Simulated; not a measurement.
## La on Hf(0001): change of the work function: the clean slab

Plane-wave DFT, PBE, built-in PAW.

Contents of input.yaml:

```yaml
crystal:
  lattice:
    - [3.2, 0.0, 0.0]
    - [1.6, 2.7712812921, 0.0]
    - [0.0, 0.0, 25.5936]
  atoms:
    - { symbol: Hf, position: [0.6666666667, 0.6666666667, 0.3516504126] }
    - { symbol: Hf, position: [0.0, 0.0, 0.4505501375] }
    - { symbol: Hf, position: [0.6666666667, 0.6666666667, 0.5494498625] }
    - { symbol: Hf, position: [0.0, 0.0, 0.6483495874] }
kpoints:
  mp_grid: { grid: [12, 12, 1] }
hamiltonian:
  xc: pbe
scf:
  occupations: { method: fermi_dirac, width: 0.1 }
  convergence: { dr2_threshold: 1.0e-08 }
efield:
  axis: 3
  dipole_correction: true
  ramp_position: 0.97
  ramp_width: 0.06
relax:
  f_tol: 0.02
  max_steps: 60
  constraints: [{ sites: [0, 1] }]
output:
  write_potential: true
  write_density: true
  volumetric_format: npy
```

Started as:

```
$ dft run input.yaml --threads 4 --pin off --max-ram 16384MiB --backend cpu --events-out ev --progress --plain --runs-dir out
```

Before running it: what should come out for the work function upper face, work function lower face and electron's electrostatic potential energy less the Fermi level against z?

In the vacuum the potential turns flat, and its height over the Fermi level, 4.38 eV, is the work function of the face beside that plateau.

The run keeps the 6 symmetry operations that it works with, so distortions that break them were not tested.

The steps of the relaxation:

| step | energy less that of the first step (eV) | largest force component (eV/Å) |
| --- | --- | --- |
| 1 | 0.0000 | 0.8192 |
| 2 | 0.0064 | 1.1135 |
| 3 | -0.0592 | 0.1717 |
| 4 | -0.0611 | 0.0471 |
| 5 | -0.0613 | 0.0017 |

Relaxation step 2 was tried and not accepted.

The atoms that moved most (Å):

| atom | dx | dy | dz | length |
| --- | --- | --- | --- | --- |
| Hf3 | 0.000 | 0.000 | 0.108 | 0.108 |
| Hf4 | 0.000 | 0.000 | -0.043 | 0.043 |

The relaxed structure:

```cif
data_structure
_symmetry_space_group_name_H-M 'P 1'
_symmetry_Int_Tables_number 1
_cell_length_a 3.2000
_cell_length_b 3.2000
_cell_length_c 25.5936
_cell_angle_alpha 90.000
_cell_angle_beta 90.000
_cell_angle_gamma 60.000
_cell_volume 226.97
loop_
_atom_site_label
_atom_site_type_symbol
_atom_site_fract_x
_atom_site_fract_y
_atom_site_fract_z
_atom_site_occupancy
Hf1 Hf 0.66667 0.66667 0.35165 1
Hf2 Hf 0.00000 0.00000 0.45055 1
Hf3 Hf 0.66667 0.66667 0.55369 1
Hf4 Hf 0.00000 0.00000 0.64665 1
```

This step gave:

```yaml
work_function_upper_face: 4.332 eV
work_function_lower_face: 4.381 eV
dipole_along_the_normal: 0.002372 e·Å
step_between_the_vacuum_levels: -0.04841 eV
```

Running mean over 2.5312 Å of the planar mean; the ramp of the sawtooth is left out. The electron's electrostatic potential energy less the Fermi level by z:

| z (Å) | electron's electrostatic potential energy less the Fermi level (eV) |
| --- | --- |
| 3.0 | 4.38 |
| 3.5 | 4.38 |
| 4.0 | 4.38 |
| 4.5 | 4.37 |
| 5.0 | 4.35 |
| 5.5 | 4.30 |
| 6.0 | 4.13 |
| 6.5 | 3.64 |
| 7.0 | 2.31 |
| 7.5 | -0.568 |
| 8.0 | -4.04 |
| 8.5 | -6.61 |
| 9.0 | -7.41 |
| 9.5 | -7.41 |
| 10.0 | -7.30 |
| 10.5 | -7.25 |
| 11.0 | -7.26 |
| 11.5 | -7.25 |
| 12.0 | -7.07 |
| 12.5 | -6.75 |
| 13.0 | -6.68 |
| 13.5 | -6.90 |
| 14.0 | -7.23 |
| 14.5 | -7.58 |
| 15.0 | -8.07 |
| 15.5 | -8.20 |
| 16.0 | -7.96 |
| 16.5 | -7.55 |
| 17.0 | -6.75 |
| 17.5 | -4.37 |
| 18.0 | -0.937 |
| 18.5 | 2.06 |
| 19.0 | 3.51 |
| 19.5 | 4.05 |
| 20.0 | 4.24 |
| 20.5 | 4.30 |
| 21.0 | 4.32 |
| 21.5 | 4.33 |
| 22.0 | 4.33 |
| 22.5 | 4.33 |

Wall times in the study that this comes from, which may hold more runs than are used here (PBE, cutoff 420 eV), all on 4 threads of Arm Neoverse V1, shared host:

| run | formula | atoms | k-mesh | wall time |
| --- | --- | --- | --- | --- |
| relaxation of atoms | Hf | 4 | 12×12×1 | 34 s |
| relaxation of atoms | LaHf36 | 37 | 4×4×1 | 48 min |
| relaxation of atoms and DOS | LaHf16 | 17 | 6×6×1 | 11 min |

[Logs are printed without paths, hosts, clocks, repeated set-up lines and the standing remarks that a program may print on its own settings, such as how far it seeks lower states.]

[Hosts, paths, dates, database ids (printed as entryN), source tags and the programs' standing remarks are cut or masked in the printed files.]

[Maps of the electrostatic potential energy from the program leave out the sawtooth potential of an applied field or a dipole correction, so their vacuum need not be flat; planar profiles and work functions include it.]
